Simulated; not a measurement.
# GeCl2 (model cell, started as CdI2 type): phonons and vibrational spectra, part 2 of 2

How does GeCl2 (model cell, started as CdI2 type) vibrate, and is this structure a minimum?

DFT PBEsol, scalar-relativistic, plane waves, PAW.

So far. Step 4 (Relaxing to small forces for the phonons): The largest force component left is 0.76 meV/Å and the pressure is 0.002 GPa, within the tolerances set. The cell now holds 26.96 Å³/atom. Step 5 (Linear response at the zone centre): Before it was imposed, the acoustic sum rule was missed by 2.1e-4 eV/Å² and the charge sum rule by 7.2e-4 e. Small misses are needed for a sound result but don't prove that mesh and cutoff are converged. The relaxed cell has a = 3.852, c = 6.294 Å (conventional setting).

The structure was built from a prototype and need not be the compound's stable phase.

**6. Response at finite wavevector (continued)**

Interpolated from a 3×3×2 q mesh, with the LO-TO term (at Γ the limit along the path; where Γ stands inside the path, tables give the limit on arrival). The phonon branches at the labelled points (cm⁻¹):

```tsv
point	branch 1	branch 2	branch 3	branch 4	branch 5	branch 6	branch 7	branch 8	branch 9
Γ	0	0	0	52	159	159	197	239	249
halfway	14	44	48	80	110	150	191	203	241
M	-84	-60	54	77	107	155	164	205	223
halfway	-79	57	62	91	107	141	166	200	210
K	-80	63	100	100	121	121	181	181	195
halfway	34	48	66	92	105	132	189	199	233
Γ	0	0	0	52	159	159	197	239	249
halfway	7	7	13	53	53	159	159	196	259
A	9	9	18	55	55	158	158	196	259
halfway	-12	47	48	80	112	150	188	202	223
L	-89	-59	56	79	106	155	165	208	219
halfway	-80	58	64	92	108	142	168	201	207
H	-78	65	103	103	123	123	181	181	195
halfway	30	50	68	91	109	130	187	207	214
A	9	9	18	55	55	158	158	196	259
jump to L	-89	-59	56	79	106	155	165	208	219
halfway	-86	-59	55	78	107	155	164	206	221
M	-84	-60	54	77	107	155	164	205	223
jump to H	-78	65	103	103	123	123	181	181	195
halfway	-79	64	102	102	122	122	181	181	195
K	-80	63	100	100	121	121	181	181	195
```

Tetrahedra on a 18×18×10 mesh, mean over bins of 5 cm-1. Interpolated from a 3×3×2 q mesh. The phonon density of states by wavenumber; read off at these points:

```tsv
wavenumber (cm⁻¹)	phonon density of states (1/cm⁻¹/cell)
-88	0.00209
-78	0.0275
-62	0.00848
-52	0.0126
-38	0.00717
-28	0.00647
-18	0.00548
-2	0.00521
8	0.00715
18	0.0208
32	0.0149
42	0.0353
48	0.0617
58	0.0677
68	0.0194
78	0.0475
92	0.0300
102	0.0514
108	0.0907
112	0.0118
128	0.0294
138	0.033
148	0.0500
152	0.0423
162	0.00606
172	0.0355
188	0.0548
192	0.0973
198	0.0699
208	0.0258
222	0.042
232	0.0179
248	0.00702
258	0.0021
```

The partial phonon density of states has structure finer than the step of the table below, so its rows give means over 20 cm⁻¹, whole bins alone (the curve runs from -97.3 to 277 cm⁻¹). Peaks (cm⁻¹: height): Cl -78.5: 0.0227, 48.7: 0.0312, 105.2: 0.0452, 149.9: 0.0481, 171.1: 0.0283, 192.3: 0.0842; Ge 25.1: 0.0203, 58.1: 0.0487, 81.6: 0.0241, 105.2: 0.0296, 222.9: 0.0190.

Phonopy on the run's constants, 17x17x9 mesh, Gaussian sigma 2.7 cm-1. Interpolated from a 3×3×2 q mesh. The partial phonon density of states by wavenumber; means over each step; values in 1/cm⁻¹/cell:

```tsv
wavenumber (cm⁻¹)	Cl	Ge
-80	0.0136	2.8e-4
-60	0.00983	0.00104
-40	0.00752	0.00247
-20	0.00235	0.00138
0	0.00162	0.00122
20	0.00749	0.0143
40	0.0175	0.0151
60	0.0201	0.0298
80	0.0190	0.0194
100	0.0286	0.0195
120	0.0128	0.00518
140	0.0323	0.00329
160	0.0246	9.7e-4
180	0.0303	0.00529
200	0.0490	0.00898
220	0.0158	0.0151
240	0.00651	0.00596
260	9.4e-4	8.4e-4
```

Symmetry leaves 6 wavevectors to solve. The lowest mode among them, the acoustic zeros apart, lies at q = (0.333, 0.333, 0) and is imaginary, 79.9i cm⁻¹, so the energy falls along it. Between them the interpolated path dips to 89i cm⁻¹.

**7. Isotope substitution, element Cl, natural mass 35.45 amu**

An isotope changes the mass and not the force constants, so no new electronic calculation is needed; the shifts show which modes move this element.

The same force constants with the mass of Cl changed from 35.450 to 36.966 u (phonopy, no LO-TO term). Both lists are sorted by frequency; levels can cross, so a row need not hold one and the same mode. Modes under 3 cm⁻¹ are left out. Isotope shifts, by row:

```tsv
q	rank	natural mass (cm⁻¹)	changed mass (cm⁻¹)
0 0 0	4	51.58	51.04
0 0 0	5	51.58	51.04
0 0 0	6	159.1	155.8
0 0 0	7	159.1	155.8
0 0 0	8	197.1	193
0 0 0	9	238.6	236.1
0 0 -0.5	1	9.26	9.18
0 0 -0.5	2	9.26	9.18
0 0 -0.5	3	18.19	18
0 0 -0.5	4	55.26	54.61
0 0 -0.5	5	55.26	54.61
0 0 -0.5	6	158.4	155.1
0 0 -0.5	7	158.4	155.1
0 0 -0.5	8	195.7	191.7
0 0 -0.5	9	259.2	256.5
0 0.3333 0	1	-37.63	-37.19
0 0.3333 0	2	15.09	14.84
0 0.3333 0	3	62.18	61.6
0 0.3333 0	4	75.99	75.37
0 0.3333 0	5	98.59	97.42
0 0.3333 0	6	150.6	147.5
0 0.3333 0	7	182.2	179.1
0 0.3333 0	8	192.7	188.9
0 0.3333 0	9	234.9	232.7
0 0.3333 -0.5	1	-40.87	-40.37
0 0.3333 -0.5	2	10.65	10.47
0 0.3333 -0.5	3	62.03	61.47
0 0.3333 -0.5	4	77.19	76.56
0 0.3333 -0.5	5	97.58	96.43
0 0.3333 -0.5	6	151	148
0 0.3333 -0.5	7	184.5	181.4
0 0.3333 -0.5	8	192.7	188.9
0 0.3333 -0.5	9	225.7	223.5
```

A mode of this element alone would shift by -2.07 %. The highest zone-centre frequency without the field goes from 238.6 to 236.1 cm⁻¹ (-1.0 %). The product of the frequency ratios over all optical modes at Γ is 0.910; the product rule, (m/m′)^(3k/2) (M′/M)^(3/2) with k = 2 such atoms and M the mass of the cell, gives 0.910.

**8. Another isotope, element Ge, natural mass 72.63 amu**

The same for Ge, from 72.63 to 75.92 u.

The same force constants with the mass of Ge changed from 72.630 to 75.921 u (phonopy, no LO-TO term). Both lists are sorted by frequency; levels can cross, so a row need not hold one and the same mode. Modes under 3 cm⁻¹ are left out. Isotope shifts, by row:

```tsv
q	rank	natural mass (cm⁻¹)	changed mass (cm⁻¹)
0 0 0	4	51.58	51.02
0 0 0	5	51.58	51.02
0 0 0	6	159.1	159.1
0 0 0	7	159.1	159.1
0 0 0	8	197.1	197.1
0 0 0	9	238.6	236.1
0 0 -0.5	1	9.26	9.15
0 0 -0.5	2	9.26	9.15
0 0 -0.5	3	18.19	17.98
0 0 -0.5	4	55.26	54.74
0 0 -0.5	5	55.26	54.74
0 0 -0.5	6	158.4	158.4
0 0 -0.5	7	158.4	158.4
0 0 -0.5	8	195.7	195.7
0 0 -0.5	9	259.2	256.5
0 0.3333 0	1	-37.63	-37.27
0 0.3333 0	2	15.09	15.03
0 0.3333 0	3	62.18	61.43
0 0.3333 0	4	75.99	74.96
0 0.3333 0	5	98.59	97.63
0 0.3333 0	6	150.6	150.5
0 0.3333 0	7	182.2	181.5
0 0.3333 0	8	192.7	192.6
0 0.3333 0	9	234.9	232.2
0 0.3333 -0.5	1	-40.87	-40.48
0 0.3333 -0.5	2	10.65	10.6
0 0.3333 -0.5	3	62.03	61.26
0 0.3333 -0.5	4	77.19	76.15
0 0.3333 -0.5	5	97.58	96.64
0 0.3333 -0.5	6	151	151
0 0.3333 -0.5	7	184.5	183.8
0 0.3333 -0.5	8	192.7	192.3
0 0.3333 -0.5	9	225.7	223.2
```

A mode of this element alone would shift by -2.19 %. The highest zone-centre frequency without the field goes from 238.6 to 236.1 cm⁻¹ (-1.1 %). The product of the frequency ratios over all optical modes at Γ is 0.968; the product rule, (m/m′)^(3k/2) (M′/M)^(3/2) with k = 1 such atoms and M the mass of the cell, gives 0.968.

**9. Outcome**

* space group after relaxation (within 0.01 Å): P-3m1
* volume per atom: 27.0 Å³
* gap on the k-mesh: 2.35 eV
* highest optical mode at the zone centre (no LO-TO term): 239 cm⁻¹
* top of the zone-centre spectrum with the field: 259 cm⁻¹
* lowest optical zone-centre mode: 51.6 cm⁻¹
* mean high-frequency dielectric constant: 4.47
* mean static dielectric constant: 81.2
* largest Born charge (third of the trace): 3.28 e
* lowest mode on the q mesh (acoustic modes at Γ apart): -79.9 cm⁻¹
* highest frequency on the path or at a solved wavevector: 259 cm⁻¹
* imaginary modes on the 3×3×2 q mesh: yes

Modes are clearly imaginary (beyond 10i cm⁻¹) at 4 of the 6 irreducible wavevectors, most at q = (0.333, 0.333, 0) (79.9i cm⁻¹), so this structure is not a minimum of the energy. Without the field, the optical modes at Γ span 52 to 239 cm⁻¹. With the macroscopic field of the longitudinal modes the top of the zone-centre spectrum lies at 259 cm⁻¹, against 239 cm⁻¹ without it. Lattice motion raises the mean dielectric constant from 4.471 to 81.25. The strongest infrared line is at 52 cm⁻¹. Averaged over orientations, the strongest Raman line at 532 nm and 300 K is at 197 cm⁻¹. The program warns that the interpolation holds no quadrupole term, so branches close to Γ can be off in this crystal. The starting cell was built on a prototype and not taken from a measurement, so the phase need not exist. These are harmonic frequencies at zero temperature: anharmonic shifts, linewidths and thermal expansion are left out.

Measured cost of this study's runs, whether or not they are used above (PBEsol, GeCl2, cutoff 420 eV), all on 4 threads of Arm Neoverse V2, shared host:

| run | atoms | k-mesh | q-mesh | runs | wall time |
| --- | --- | --- | --- | --- | --- |
| SCF | 3 | 6×6×4 | – | 1 | 0.61 s |
| cell relaxation | 3 | 6×6×4 | – | 1 | 2.3 s |
| cell relaxation | 3 | 9×9×4 | – | 2 | 2.9 to 3.9 s each |
| DFPT phonons and Raman tensors | 3 | 9×9×4 | – | 1 | 4.6 min |
| DFPT phonons | 3 | 9×9×4 | 3×3×2 | 1 | 1.9 min |
| SCF | 9 | 4×6×6 | – | 7 | 3.5 to 5.1 s each |
| cell relaxation | 9 | 4×6×6 | – | 1 | 58 s |
| SCF | 9 | 6×4×6 | – | 5 | 6.5 to 16 s each |
| cell relaxation | 9 | 6×4×6 | – | 1 | 3.9 min |

[Logs are printed without paths, hosts, clocks, repeated set-up lines and the standing remarks that a program may print on its own settings, such as how far it seeks lower states.]

[Hosts, paths, dates, database ids (printed as entryN), source tags and the programs' standing remarks are cut or masked in the printed files.]
